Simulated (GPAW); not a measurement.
# Near-edge structure at the Ti K edge of rock-salt (TiN)₁₋ₓ(TiC)ₓ at x = 0.25, part 3 of 3

What does the Ti K edge look like in rock-salt (TiN)₁₋ₓ(TiC)ₓ at x = 0.25?

GPAW 26.7.0; X-ray absorption from dipole matrix elements to empty bands, plane-wave PAW PBE.

So far. Step 5 (Spectrum with XCH, Ti atom 1): Main maxima below 29 eV (height): 4.5 eV (0.57) and 17.1 eV (2.50). A K edge sees empty p states. The first eV above the zero hold little dipole weight, as the lowest empty bands are of d character; the main edge, of 4p character, rises through 0.6 near 8 eV above the zero. Step 5 (Spectrum with XCH, Ti atom 1): The total-energy difference is 4983.87 eV.

## Step 7: Spectrum with XCH, N atom 2

The holes are 6.0 Å apart. The excited electron is kept in the cell, where it fills the lowest empty states and screens the hole. After the field has converged, empty bands are computed with the density fixed and the dipole matrix elements are summed.

The absorber has 4 Ti at 2.14 Å and 2 Ti at 2.15 Å (octahedral).

The input, xas.py:

```python
import numpy as np
from ase import Atoms
from ase.parallel import parprint, paropen
from gpaw import GPAW, PW, FermiDirac, Mixer, MixerDif, setup_paths
from gpaw.test import gen
setup_paths.insert(0, '.')
gen('N', name='fch1s', xcname='PBE', corehole=(1, 0, 1), write_xml=True)
from gpaw.mpi import world
world.barrier()

atoms = Atoms('TiNTiNTiNTiNTiNTiNTiCTiC',
    cell=[[0, 4.262, 4.262],
     [4.262, 0, 4.262],
     [4.262, 4.262, 0]],
    scaled_positions=[[0.0012881, 0.9968247, 0.9999752],
     [0.7495638, 0.2491591, 0.2496456],
     [0.0015095, 0.9973693, 0.4996911],
     [0.7494116, 0.249181, 0.7496998],
     [0.0018266, 0.5012588, 0.9975692],
     [0.7494314, 0.7489812, 0.2498732],
     [0.0016253, 0.5014844, 0.4979617],
     [0.7494762, 0.7490644, 0.74983],
     [0.4972938, 0.9967816, 0.0014603],
     [0.2493265, 0.2490167, 0.2497952],
     [0.4970955, 0.9969814, 0.5020135],
     [0.2490766, 0.2490766, 0.7499709],
     [0.4969775, 0.5008104, 0.0002035],
     [0.2495222, 0.749212, 0.2498058],
     [0.4976315, 0.5012441, 0.4996394],
     [0.2494023, 0.7491962, 0.7497138]],
    pbc=True)
atoms.calc = calc = GPAW(legacy_gpaw=True, mode=PW(500, force_complex_dtype=True), xc='PBE', setups={1: 'fch1s'},
    kpts={'size': (5, 5, 5), 'gamma': True}, occupations=FermiDirac(0.1),
    charge=-1, mixer=Mixer(0.1, 5, 50), maxiter=150,
    convergence={'density': 0.0001, 'eigenstates': 1e-6}, txt='scf.txt')
energy = atoms.get_potential_energy() + calc.get_reference_energy()
ef = calc.get_fermi_level()
out = dict(energy=energy, fermi=ef, forces=atoms.get_forces().tolist())
parprint(f'all-electron energy {energy:.4f} eV, Fermi level {ef:.4f} eV')
ev = np.array([[calc.get_eigenvalues(k, s) for k in range(len(calc.get_ibz_k_points()))] for s in range(calc.get_number_of_spins())])
out['homo'], out['lumo'], out['counts'] = ev[ev < ef].max(), ev[ev > ef].min(), sorted(set((ev < ef).sum((0, 2)).tolist()))
out['filled'] = (ev[:, 0] < ef).sum(1).tolist()

from ase.units import Ha
from gpaw.xas import dipole_matrix_elements
nb = int(calc.get_number_of_electrons() / 2) + 121
top, nb = nb, nb + 8 + nb // 12
nscf = calc.fixed_density(kpts={'size': (6, 6, 6), 'gamma': True}, nbands=nb,
    convergence={'bands': top, 'eigenstates': 5e-3}, maxiter=60, txt='nscf.txt')
cell = atoms.cell.array
ops = [cell.T @ U.T @ np.linalg.inv(cell.T) for U in nscf.wfs.kd.symmetry.op_scc]
E = np.arange(-6, 30, 0.1)
fwhm = np.interp(E, [4, 25], [0.9, 3.5])
Y, X, zero, highest = 0, 0, 1e9, 1e9
for spin in range(nscf.get_number_of_spins()):
    wfs = nscf.wfs
    mine = wfs.bd.get_slice()  # this rank's bands
    A = dipole_matrix_elements(wfs.setups[1])
    eps = np.zeros((wfs.kd.nibzkpts, nb))
    d = np.zeros((3, A.shape[1], wfs.kd.nibzkpts, nb), complex)
    for kpt in wfs.kpt_u:
        if kpt.s == spin and 1 in kpt.P_ani:
            eps[kpt.k, mine] = kpt.eps_n * Ha
            d[:, :, kpt.k, mine] = (kpt.weight * wfs.nspins / 2) ** 0.5 * np.inner(A, kpt.P_ani[1])
    world.sum(eps)
    world.sum(d)
    T = np.einsum('amkn,bmkn->abkn', d, d.conj()).real
    T = sum(np.einsum('ai,ijkn,bj->abkn', R, T, R) for R in ops) / len(ops)
    empty = eps > ef
    zero, highest = min(zero, eps[empty].min()), min(highest, eps[:, top - 1].min())
    lines = [(eps, T, empty)] if spin == 0 else lines + [(eps, T, empty)]
for eps, T, empty in lines:
    f = np.einsum('aakn->akn', T).reshape(3, -1)
    x = eps.ravel() - zero
    w = np.interp(x, E, fwhm) / 2.35482
    g = np.exp(-0.5 * ((E[:, None] - x) / w) ** 2) / (w * (2 * np.pi) ** 0.5)
    Y = Y + (f * empty.ravel()) @ g.T
    X = X + (f * ~empty.ravel()) @ g.T
out.update(E=E.round(2).tolist(), xas=Y.tolist(), xes=X.tolist(), zero=zero, valid=highest - zero, nk=len(eps), nb=nb)
for i in range(0, len(E), 10):
    parprint(f'{E[i]:7.2f}', *(f'{v:10.3e}' for v in Y[:, i]))
import json
with paropen('out.json', 'w') as f:
    json.dump(out, f)
```

On the command line:

```
OMP_NUM_THREADS=1 mpirun -n 4 gpaw python xas.py
```

Numbers of over 12 decimals in the logs are rounded to 6 here.

The log of the run:

```text
Input parameters:
  charge: -1
  convergence: {density: 0.0001,
                eigenstates: 1e-06}
  kpts: {gamma: True,
         size: (5, 5, 5)}
  maxiter: 150
  mixer: {backend: pulay,
          beta: 0.1,
          method: separate,
          nmaxold: 5,
          weight: 50}
  mode: {ecut: 500.0,
         force_complex_dtype: True,
         name: pw}
  occupations: {fixmagmom: False,
[...]
*p    :     0.078644
*d    :     0.000000
--------------------------------

Diagonalizing with gridspacing h=0.050

state   all-electron     PAW
-------------------------------
2s:      -1.344151    -1.345632
2p:      -0.921356    -0.925433
*d:                   -0.065555
*f:                   -0.013847
-------------------------------
all-electron energy -196475.4499 eV, Fermi level 12.0219 eV
[...]
28.00  1.295e-04  1.294e-04  1.331e-04
  29.00  1.568e-04  1.568e-04  1.633e-04
[key lines of the parts left out:]
Converged after 28 iterations.
Dipole moment: (1.130321, -0.566562, 0.638449) |e|*Ang
Free energy:   -158.093505
Fermi level: 12.02194
```

It took 9 min on 4 MPI ranks of Intel Xeon Platinum 8488C (Sapphire Rapids), shared host; peak memory 1.1 GiB; 36 min of CPU time.

The N K spectrum, N atom 2, excited-electron core hole (neutral cell) (energy from the lowest empty level; intensity scaled to a mean of 1 over the first 20 eV):

| E (eV) | isotropic | ε ∥ x | ε ∥ z |
| --- | --- | --- | --- |
| -2.00 | 0.00 | 0.00 | 0.00 |
| -1.25 | 0.00 | 0.00 | 0.00 |
| -0.50 | 0.07 | 0.07 | 0.07 |
| 0.25 | 0.80 | 0.81 | 0.78 |
| 1.00 | 1.67 | 1.72 | 1.57 |
| 1.75 | 2.65 | 2.56 | 2.85 |
| 2.50 | 1.83 | 1.86 | 1.76 |
| 3.25 | 0.55 | 0.56 | 0.53 |
| 4.00 | 0.35 | 0.35 | 0.36 |
| 4.75 | 1.11 | 1.08 | 1.17 |
| 5.50 | 1.47 | 1.51 | 1.40 |
| 6.25 | 0.69 | 0.80 | 0.48 |
| 7.00 | 0.40 | 0.41 | 0.39 |
| 7.75 | 0.73 | 0.66 | 0.88 |
| 8.50 | 1.05 | 0.93 | 1.30 |
| 9.25 | 1.13 | 1.06 | 1.28 |
| 10.00 | 1.20 | 1.22 | 1.17 |
| 10.75 | 1.38 | 1.39 | 1.38 |
| 11.50 | 1.64 | 1.61 | 1.70 |
| 12.25 | 1.72 | 1.74 | 1.70 |
| 13.00 | 1.41 | 1.47 | 1.27 |
| 13.75 | 0.96 | 1.02 | 0.84 |
| 14.50 | 0.63 | 0.66 | 0.58 |
| 15.25 | 0.45 | 0.46 | 0.41 |
| 16.00 | 0.41 | 0.42 | 0.38 |
| 16.75 | 0.46 | 0.48 | 0.43 |
| 17.50 | 0.52 | 0.54 | 0.49 |
| 18.25 | 0.54 | 0.55 | 0.51 |
| 19.00 | 0.52 | 0.52 | 0.52 |
| 19.75 | 0.47 | 0.46 | 0.50 |
| 20.50 | 0.41 | 0.39 | 0.45 |
| 21.25 | 0.35 | 0.34 | 0.37 |
| 22.00 | 0.30 | 0.30 | 0.31 |
| 22.75 | 0.29 | 0.29 | 0.29 |
| 23.50 | 0.30 | 0.30 | 0.30 |
| 24.25 | 0.33 | 0.33 | 0.34 |
| 25.00 | 0.40 | 0.39 | 0.41 |
| 25.75 | 0.51 | 0.50 | 0.53 |
| 26.50 | 0.68 | 0.67 | 0.69 |
| 27.25 | 0.89 | 0.88 | 0.90 |
| 28.00 | 1.11 | 1.10 | 1.13 |
| 28.75 | 1.30 | 1.28 | 1.33 |
| 29.50 | 1.42 | 1.40 | 1.46 |

Main maxima below 24 eV (height): 1.9 eV (2.76), 5.3 eV (1.51), 12.1 eV (1.74) and 18.2 eV (0.54). A K edge sees empty p states; the first features are N p mixed into the empty d states of the Ti neighbours, and the broad ones above probably into the cations' higher empty bands.

The total-energy difference is 405.11 eV. One term is added: -7.82 eV, since the hole is spin-paired here and a spin-polarised one costs that much less in the free atom (computed apart). The photon energy is then 397.29 eV. The functional leaves an error of a few eV in such absolute values.

## Step 8: Results

* absorber and edge: Ti K, atom 1 of the ground-state input (counted from 1)
* surroundings: 2 C at 2.12 Å, 2 N at 2.13 Å and 2 N at 2.14 Å (octahedral)
* highest intensity below 24 eV: 17.1 eV above the zero, height 2.50
* photon energy of the zero, with the added terms: 4961.0 eV (raw 4983.9 eV; uncertain by a few eV)

**Reading.** The Ti K edge of atom 1, with 2 C at 2.12 Å, 2 N at 2.13 Å and 2 N at 2.14 Å (octahedral), has its highest intensity of the first 24 eV at 17.1 eV above the zero, near 4978 eV in photon energy (uncertain by a few eV), 2.5 times the mean level of the first 20 eV (Gaussian full width 0.94 eV up to 4 eV, rising linearly to 3.5 eV at 25 eV). At the Ti K edge of atom 1 polarisation matters most near 16.7 eV, where the curves differ by 0.3 on this scale. The strongest dipole feature below the main edge lies at 4.5 eV (height 0.57); the site lacks an inversion centre, which allows local p–d mixing besides the mixing with the neighbours' empty states; the run doesn't separate the two. Quadrupole 1s→3d transitions, which feed the pre-edge, are not in the dipole spectrum. The holes are only 6.0 Å apart, so the shape is probably not converged with cell size; no larger cell was run here.

[Banner, clock and machine lines of the logs are left out without a mark of their own.]

[Logs are printed without paths, hosts, clocks, repeated set-up lines and the standing remarks that a program may print on its own settings, such as how far it seeks lower states.]

[Hosts, paths, dates, database ids (printed as entryN), source tags and the programs' standing remarks are cut or masked in the printed files.]

[Lists of maxima count a maximum above −3 eV only where it reaches 4 % of the highest in the window and stands out from its surroundings by 2 % of it (1.5 % where it reaches 55 %); shoulders and weaker maxima are passed over, and of the rest the first, up to two pre-edge ones and the few strongest are named.]
